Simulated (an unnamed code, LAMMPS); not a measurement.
# Glassy 72SiO2-20Al2O3-4ZnO-4BaO (mol %) (83 atoms): where an added charge goes, part 3 of 4

Aim: add and remove one electron in glassy 72SiO2-20Al2O3-4ZnO-4BaO (mol %) (83 atoms), with atoms held and relaxed, and read trapping energy and localisation.

unnamed code; Kohn-Sham DFT, PBE, PAW (set soft_2), plane waves.

The cell: 18 Si, 10 Al, 1 Zn, 1 Ba and 53 O. The quench rate of 20 K/ps far exceeds what a furnace or splat quench reaches. The starting topology of bonds comes from the classical model. Sampling is at Γ alone, for a cell whose shortest periodic width is 10 Å. No spin–orbit coupling is included.

So far. Step 3 (Relaxation): The relaxation converged after 12 steps, 3.32 eV below its start, with a largest force component of 0.032 eV/Å. Step 5 (An extra electron, atoms held): An extra electron, atoms held: the energy stands 7.83 eV above that of the reference, with a moment of 0.85 μB.

## 6. An extra electron, atoms relaxed

The atoms now respond to the charge; the energy gained comes from screening by the atoms, from trapping if the charge localises, and from any strain left in the reference.

File input.yaml:

```yaml
crystal:
  lattice:
    - [10.21058, 0.0, 0.0]
    - [0.0, 10.21058, 0.0]
    - [0.0, 0.0, 10.21058]
  atoms:
    [... the 83 atom lines of step 4 ...]
total_charge: -1
kpoints:
  mp_grid: { grid: [1, 1, 1] }
hamiltonian:
  xc: pbe
scf:
  occupations: { method: fermi_dirac, width: 0.01 }
  lower_state_search: "off"
output:
  forces: true
magnetization:
  spin_polarized: true
  initial_magnetization: 1
relax:
  f_tol: 0.05
  max_steps: 90
```

The run is started by

```console
dft run input.yaml --threads 4 --pin off --max-ram 8192MiB --backend cpu --events-out ev --progress --plain --runs-dir out
```

Numbers of over 12 decimals in the logs are rounded to 6 here.

Output:

```text
[...]
Crystal: 83 atoms, lattice volume = 1064.514 Å³
Basis set: ecut = 420 eV, 20815 PW (Γ), exchange–correlation on 144×144×144 points (8 copies of the dense FFT grid, shifted against one another)
Bands: 305, of which v1, the nominal top of the filled ones, is band 222 counted from 1 (221 counted from 0)
Symmetry: 1 space group operations
[...]
k-points: 1
[...]
Starting moments: Σ|m| = 1 μB on 83 of 83 sites
[...]
SCF iter   1: F=—  HF=-56295.326266 eV  |F-HF|=—  |Δ(HF+E_count)|=         —  Δρ=5.84e-2 (↑5.79e-2 ↓5.84e-2)  dr2=1.55e2  dr2_m=5.87e-2  M=1.000 μB ∫|m|=1.025 μB  β_m=1.00  ethr=3.10e-3  ⟨swp⟩=9.0  Hψ=3486  notcnv=0  defer=124
[...]
SCF iter  13: F=-56249.528647 eV  HF=-56249.528644 eV  |F-HF|=3.59e-6  |Δ(HF+E_count)|=   9.88e-6  Δρ=8.22e-6 (↑8.22e-6 ↓6.86e-6)  dr2=2.27e-6  dr2_m=2.31e-7  M=0.860 μB ∫|m|=0.902 μB  ethr=3.51e-9  ⟨swp⟩=1.0  Hψ=1425  notcnv=0
SCF 1 converged in 13 iterations: F = -56249.528647 eV  dr2 = 2.27e-6
[...]
relax step   1: F+E_penalty+E_count = -56249.52864713 eV  Δ(F+E_penalty+E_count) = +0.000e0 eV  max|allowed force component| = 2.813e-1 eV/Å  Δτ_max = 0.0000 Å  (13 SCF iters, dr2 threshold 6.25e-5 eV, accepted)
[...]
relax step   2: F+E_penalty+E_count = -56249.55012745 eV  Δ(F+E_penalty+E_count) = -2.148e-2 eV  max|allowed force component| = 2.171e-1 eV/Å  Δτ_max = 0.0904 Å  (6 SCF iters, dr2 threshold 4.94e-6 eV, accepted)
[...]
relax step   3: F+E_penalty+E_count = -56249.57174465 eV  Δ(F+E_penalty+E_count) = -2.162e-2 eV  max|allowed force component| = 8.720e-2 eV/Å  Δτ_max = 0.0373 Å  (7 SCF iters, dr2 threshold 2.95e-6 eV, accepted)
[...]
relax step   4: F+E_penalty+E_count = -56249.57733558 eV  Δ(F+E_penalty+E_count) = -5.591e-3 eV  max|allowed force component| = 5.119e-2 eV/Å  Δτ_max = 0.0260 Å  (8 SCF iters, accepted)
[...]
relax step   5: F+E_penalty+E_count = -56249.58026113 eV  Δ(F+E_penalty+E_count) = -2.926e-3 eV  max|allowed force component| = 5.689e-2 eV/Å  Δτ_max = 0.0228 Å  (7 SCF iters, accepted)
[...]
relax step   6: F+E_penalty+E_count = -56249.58288567 eV  Δ(F+E_penalty+E_count) = -2.625e-3 eV  max|allowed force component| = 5.283e-2 eV/Å  Δτ_max = 0.0237 Å  (8 SCF iters, accepted)
[...]
relax step   7: F+E_penalty+E_count = -56249.58539239 eV  Δ(F+E_penalty+E_count) = -2.507e-3 eV  max|allowed force component| = 4.460e-2 eV/Å  Δτ_max = 0.0213 Å  (8 SCF iters, accepted)
SCF converged after 8 iterations
Magnetization: 0.9759 μB (221.9879 up, 221.0121 down)
Absolute magnetization: 1.0330 μB (∫|ρ↑−ρ↓|, with the PAW one-centre terms)
[...]
Per-site moments (μB) at R_I (Å): [(0.00111545, 0.661769), (0.00179413, 0.667613), (0.00103558, 0.662934), (0.000917932, 0.665769), (0.00120471, 0.661335), [...]
Free energy (F): -56249.585392 eV
[...]
Internal energy: -56249.584086 eV  (E = F + TS)
E sigma→0 (E₀):  -56249.584739 eV
Entropy (-TS):   -0.001306 eV (-0.016 meV/atom)
Fermi energy:    7.716839 eV
[...]
--- Forces (eV/Å), atoms counted from 1 ---
  atom   1  Si    -0.00767413     0.00525927     0.02652028
  atom   2  Si    -0.02260270    -0.01123221    -0.01244115
  atom   3  Si    -0.01263222    -0.00342937    -0.00502098
  atom   4  Si    -0.01179959     0.01316729    -0.02004776
  atom   5  Si    -0.01020627    -0.00737832     0.00324227
  atom   6  Si    -0.02304331    -0.00418003     0.00196473
  atom   7  Si    -0.00002773     0.02560601     0.03924798
  atom   8  Si     0.01341704     0.00383695     0.00493442
  atom   9  Si    -0.01262451     0.02351875     0.01225963
  atom  10  Si    -0.00489341    -0.00446854     0.00988414
  atom  11  Si    -0.00555700     0.02069807     0.00240986
  atom  12  Si    -0.01895104     0.01049547     0.00452166
  atom  13  Si    -0.00999674    -0.00460421    -0.01524012
  atom  14  Si     0.01767554     0.00631410     0.03202515
[...]
atom  82  O      0.02149388    -0.01528792    -0.00337354
  atom  83  O     -0.01153580    -0.00015520     0.01573611
  max |Σ_I F_I| component: 6.57e-5 eV/Å
--- Relaxed structure (7 steps of the walk, 7 accepted, 0 SCFs on fresh bases) ---
  F+E_penalty+E_count = -56249.58539239 eV   max|allowed force component| = 4.460e-2 eV/Å
  atoms:
    - { symbol: Si, position: [0.418155, 0.00775984, 0.977463] }
    - { symbol: Si, position: [0.858448, 0.607451, 0.562798] }
    - { symbol: Si, position: [0.523340, 0.180843, 0.175771] }
    - { symbol: Si, position: [0.157758, 0.647792, 0.541059] }
[...]
- { symbol: O, position: [0.029207, 0.014207, 0.933682] }
```

The job ended after 90 s (4 threads of AMD EPYC 7R32 (Zen 2), shared host; peak memory 2.1 GiB; 5.7 min of CPU time).

The relaxation converged after 7 steps, 0.0567 eV below its start, with a largest force component of 0.045 eV/Å.

An extra electron, atoms relaxed: the energy stands 7.77 eV above that of the reference, with a moment of 0.98 μB.

## 7. An extra electron, levels at the relaxed geometry

A single point at the new geometry gives levels and spin density.

File input.yaml:

```yaml
crystal:
  lattice:
    - [10.21058, 0.0, 0.0]
    - [0.0, 10.21058, 0.0]
    - [0.0, 0.0, 10.21058]
  atoms:
    - { symbol: Si, position: [0.41816, 0.00776, 0.97746] }
    - { symbol: Si, position: [0.85845, 0.60745, 0.5628] }
    - { symbol: Si, position: [0.52334, 0.18084, 0.17577] }
    - { symbol: Si, position: [0.15776, 0.64779, 0.54106] }
    - { symbol: Si, position: [0.13365, 0.42966, 0.98989] }
    - { symbol: Si, position: [0.38129, 0.54975, 0.09462] }
    [... 71 atom lines left out ...]
    - { symbol: O, position: [0.05851, 0.52052, 0.88352] }
    - { symbol: O, position: [0.29157, 0.33629, 0.43845] }
    - { symbol: O, position: [0.84097, 0.76621, 0.5857] }
    - { symbol: O, position: [0.49346, 0.50464, 0.45591] }
    - { symbol: O, position: [0.96357, 0.88398, 0.37521] }
    - { symbol: O, position: [0.02921, 0.01421, 0.93368] }
total_charge: -1
kpoints:
  mp_grid: { grid: [1, 1, 1] }
hamiltonian:
  xc: pbe
scf:
  occupations: { method: fermi_dirac, width: 0.01 }
  lower_state_search: "off"
output:
  forces: true
  stress: true
  populations: true
  dos:
    method: { smearing: { sigma: 0.08 } }
    de: 0.1
    projected: { site_lists: { Al: [Al], Ba: [Ba], O: [O], Si: [Si], Zn: [Zn] } }
  eigenvalues: true
  write_density: true
  write_potential: true
  volumetric_format: npy
magnetization:
  spin_polarized: true
  initial_magnetization: 1
```

Output:

```text
[...]
Crystal: 83 atoms, lattice volume = 1064.514 Å³
Basis set: ecut = 420 eV, 20815 PW (Γ), exchange–correlation on 144×144×144 points (8 copies of the dense FFT grid, shifted against one another)
Bands: 305, of which v1, the nominal top of the filled ones, is band 222 counted from 1 (221 counted from 0)
Symmetry: 1 space group operations
[...]
k-points: 1
[...]
Starting moments: Σ|m| = 1 μB on 83 of 83 sites
[...]
SCF iter   1: F=—  HF=-56295.184294 eV  |F-HF|=—  |Δ(HF+E_count)|=         —  Δρ=5.82e-2 (↑5.78e-2 ↓5.82e-2)  dr2=1.54e2  dr2_m=8.51e-2  M=1.000 μB ∫|m|=1.033 μB  β_m=1.00  ethr=3.10e-3  ⟨swp⟩=9.0  Hψ=3417  notcnv=0  defer=118
[...]
SCF iter  16: F=-56249.585385 eV  HF=-56249.585385 eV  |F-HF|=1.39e-8  |Δ(HF+E_count)|=   4.51e-8  Δρ=4.86e-7 (↑4.86e-7 ↓4.45e-7)  dr2=1.16e-8  dr2_m=1.90e-10  M=0.976 μB ∫|m|=1.037 μB  ethr=2.26e-11  ⟨swp⟩=10.0  Hψ=3577  notcnv=0
SCF 1 converged in 16 iterations: F = -56249.585385 eV  dr2 = 1.16e-8
[...]
SCF converged after 16 iterations
Magnetization: 0.9759 μB (221.9879 up, 221.0121 down)
Absolute magnetization: 1.0331 μB (∫|ρ↑−ρ↓|, with the PAW one-centre terms)
[...]
Per-site moments (μB) at R_I (Å): [(0.00111476, 0.661742), (0.00179449, 0.667607), (0.00103585, 0.662953), (0.000917912, 0.665763), (0.00120449, 0.661321), [...]
Free energy (F): -56249.585385 eV
[...]
Internal energy: -56249.584080 eV  (E = F + TS)
E sigma→0 (E₀):  -56249.584732 eV
Entropy (-TS):   -0.001306 eV (-0.016 meV/atom)
Fermi energy:    7.716794 eV
[...]
--- Forces (eV/Å), atoms counted from 1 ---
  atom   1  Si    -0.00987407     0.00505292     0.02699136
  atom   2  Si    -0.02348133    -0.01054659    -0.01343956
  atom   3  Si    -0.01185260    -0.00315802    -0.00463163
  atom   4  Si    -0.01135086     0.01313364    -0.02014472
  atom   5  Si    -0.01134413    -0.00619614     0.00282073
  atom   6  Si    -0.02285305    -0.00289431    -0.00061890
  atom   7  Si    -0.00052976     0.02326574     0.04037000
  atom   8  Si     0.01477944     0.00265119     0.00518845
  atom   9  Si    -0.01552196     0.02552107     0.01151898
  atom  10  Si    -0.00504130    -0.00314838     0.00878344
  atom  11  Si    -0.00695210     0.02137296     0.00353715
  atom  12  Si    -0.01956254     0.01178604     0.00274187
  atom  13  Si    -0.01208367    -0.00447203    -0.01599327
  atom  14  Si     0.01732964     0.00777388     0.03070642
[...]
atom  82  O      0.01935502    -0.01473557    -0.00062004
  atom  83  O     -0.01263614    -0.00072058     0.01608923
  max |Σ_I F_I| component: 6.01e-5 eV/Å
--- Stress (GPa, compression-positive) ---
        2.470538       0.705398       0.887098
        0.705408       1.452679       0.603287
        0.887100       0.603291       3.606212
  P = ⅓ Tr σ = 2.5098 GPa (25.098 kbar)
--- Band table (eV) ---
[...]
--- Löwdin populations: 83 sites ---
  site symbol       q [e]    m [muB]
     0     Si      2.2403     0.0101
     1     Si      2.2715     0.0136
     2     Si      2.2587     0.0088
[...]
82      O      6.8645     0.0064
  spilling = 0.011995 (of n_electrons = 443.000000)
```

Elapsed: 33 s, on 4 threads; peak memory 2.2 GiB; 2.1 min of CPU time.

An extra electron, levels at the relaxed geometry: the energy stands 7.77 eV above that of the reference, with a moment of 0.98 μB.

The levels nearest the highest filled one (over half full), pooled over k-points and spins:

```tsv
level less the highest filled one (eV)	occupation
-4.13	1
-3.88	1
-3.87	1
0	0.988
0.0881	0.012
1.41	0
1.53	0
1.76	0
```

Spin density in the ac plane at fractional y = 0.588, with atoms of Si and Al and Zn and O within 0.2 Å of it.

Values in units of 1e-2 e/Å³, 13 rows by 16 columns, each cell a mean:
```
 0.1  0.1  0.3  0.2  0.1  0.1  0.1  0.0  0.0  0.0  0.1  0.3  1.3  1.5  1.6  0.8
 0.1  0.0  0.4  0.4  0.2  0.1  0.1  0.0  0.0  0.1  0.2  0.6  1.6 -1.1  0.0  0.5
 0.1  0.1  0.1  0.1  0.1  0.1  0.1  0.0  0.0  0.1  0.3  0.5  0.8  0.5  0.6  0.3
 0.2  0.1  0.1  0.4  0.0  0.1  0.1  0.0  0.0  0.1  0.2  0.2  0.1  0.0  0.0  0.1
 0.1  0.0  0.1  0.1  0.0  0.1  0.1  0.1  0.1  0.1  0.2  0.2  0.1  0.0  0.0  0.1
 0.5  0.0  0.1  0.1  0.1  0.1  0.1  0.1  0.1  0.1  0.1  0.1  0.1  0.1  0.1  0.2
 0.1  0.0  0.0  0.0  0.1  0.0  0.0  0.0  0.0  0.1  0.0  0.2  0.4  0.0  0.1  0.1
 0.0  0.0  0.0  0.1  0.2  0.0  0.0  0.0  0.0  0.1  0.1  0.0  0.0  0.0  0.1  0.0
 0.0  0.0  0.0  0.0  0.0  0.0  0.1  0.1  0.1  0.0  0.0  0.0  0.0  0.0  0.0  0.0
 0.0  0.0  0.0  0.0  0.0  0.0  0.0  0.0  0.0  0.0  0.0  0.0  0.1  0.0  0.0  0.0
 0.1  0.0  0.0  0.1  0.1  0.0  0.1  0.1  0.0  0.0  0.0  0.1  0.1  0.0  0.1  0.1
 0.1  0.1  0.1  0.1  0.1  0.1  0.0  0.1  0.0  0.0  0.1  0.1  0.1  0.1  0.3  0.3
 0.2  0.1  0.2  0.1  0.1  0.1  0.1  0.0  0.0  0.0  0.0  0.1  0.4  1.0  1.2  0.7
```
Columns run along a (10.2 Å), rows up along c (10.2 Å). Atoms in or near the plane, at fractional coordinates: Si at (0.86, 0.56), Al at (0.66, 0.12), Zn at (0.86, 0.89), O at (0.25, 0.42), O at (0.01, 0.52), O at (0.21, 0.69).

## 8. Neutral at the geometry of the electron

The neutral cell at the new geometry gives the energy of that geometry without the charge.

File input.yaml:

```yaml
crystal:
  lattice:
    - [10.21058, 0.0, 0.0]
    - [0.0, 10.21058, 0.0]
    - [0.0, 0.0, 10.21058]
  atoms:
    [... the 83 atom lines of step 7 ...]
kpoints:
  mp_grid: { grid: [1, 1, 1] }
hamiltonian:
  xc: pbe
scf:
  occupations: { method: gaussian, width: 0.025 }
output:
  forces: true
  stress: true
  populations: true
  dos:
    method: { smearing: { sigma: 0.08 } }
    de: 0.1
    projected: { site_lists: { Al: [Al], Ba: [Ba], O: [O], Si: [Si], Zn: [Zn] } }
  eigenvalues: true
```

Output:

```text
[...]
Crystal: 83 atoms, lattice volume = 1064.514 Å³
Basis set: ecut = 420 eV, 20815 PW (Γ), exchange–correlation on 144×144×144 points (8 copies of the dense FFT grid, shifted against one another)
Bands: 304, of which v1, the nominal top of the filled ones, is band 221 counted from 1 (220 counted from 0)
Symmetry: 1 space group operations
[...]
k-points: 1
[...]
SCF iter   1: F=—  HF=-56257.216298 eV  |F-HF|=—  |Δ(HF+E_count)|=         —  Δρ=1.89e-3  dr2=3.91e-2  ethr=1.77e-3  ⟨swp⟩=6.0  Hψ=1363  notcnv=0  defer=62
[...]
SCF iter   9: F=-56257.238669 eV  HF=-56257.238669 eV  |F-HF|=4.67e-9  |Δ(HF+E_count)|=  7.35e-10  Δρ=1.48e-6  dr2=2.19e-8  ethr=2.26e-11  ⟨swp⟩=18.0  Hψ=2177  notcnv=0
SCF 1 converged in 9 iterations: F = -56257.238669 eV  dr2 = 2.19e-8
[...]
SCF converged after 9 iterations
Free energy (F): -56257.238669 eV
[...]
Internal energy: -56257.238669 eV  (E = F + TS)
E sigma→0 (E₀):  -56257.238669 eV
Fermi energy:    5.679010 eV
[...]
--- Forces (eV/Å), atoms counted from 1 ---
  atom   1  Si    -0.03011996     0.03336789     0.11155399
  atom   2  Si     0.00992348     0.21937835    -0.38792489
  atom   3  Si    -0.11040862    -0.13454815     0.08596541
  atom   4  Si     0.10872944     0.04520884    -0.23992502
  atom   5  Si     0.26389790    -0.16201620     0.27747794
  atom   6  Si    -0.02377335     0.06379540     0.20171087
  atom   7  Si    -0.11896890    -0.11543255    -0.11710605
  atom   8  Si     0.08824729    -0.13918803    -0.23760927
  atom   9  Si     0.10238097     0.12098177     0.15561865
  atom  10  Si    -0.06533462    -0.05434198     0.01280506
  atom  11  Si    -0.21067120     0.29616113    -0.12868636
  atom  12  Si    -0.15220296     0.04943552     0.01571773
  atom  13  Si     0.06269940     0.01362773    -0.00294939
  atom  14  Si     0.13743403     0.01176798     0.40627220
[...]
atom  82  O     -0.00550618    -0.05036387     0.01828374
  atom  83  O     -0.04479328    -0.03081207    -0.08534927
  max |Σ_I F_I| component: 5.72e-5 eV/Å
--- Stress (GPa, compression-positive) ---
        1.921361       0.718962       1.003901
        0.718972       0.970366       0.574501
        1.003904       0.574503       3.284617
  P = ⅓ Tr σ = 2.0588 GPa (20.588 kbar)
--- Band table (eV) ---
[...]
--- Löwdin populations: 83 sites ---
  site symbol       q [e]
     0     Si      2.2266
     1     Si      2.2565
     2     Si      2.2463
[...]
82      O      6.8593
  spilling = 0.011899 (of n_electrons = 442.000000)
```

Wall time 13 s (4 threads); peak memory 1.4 GiB.

Neutral at the geometry of the electron: the energy stands 0.118 eV above that of the reference.

[end of part 3 of 4]

[Logs are printed without paths, hosts, clocks, repeated set-up lines and the standing remarks that a program may print on its own settings, such as how far it seeks lower states.]

[Hosts, paths, dates, database ids (printed as entryN), source tags and the programs' standing remarks are cut or masked in the printed files.]
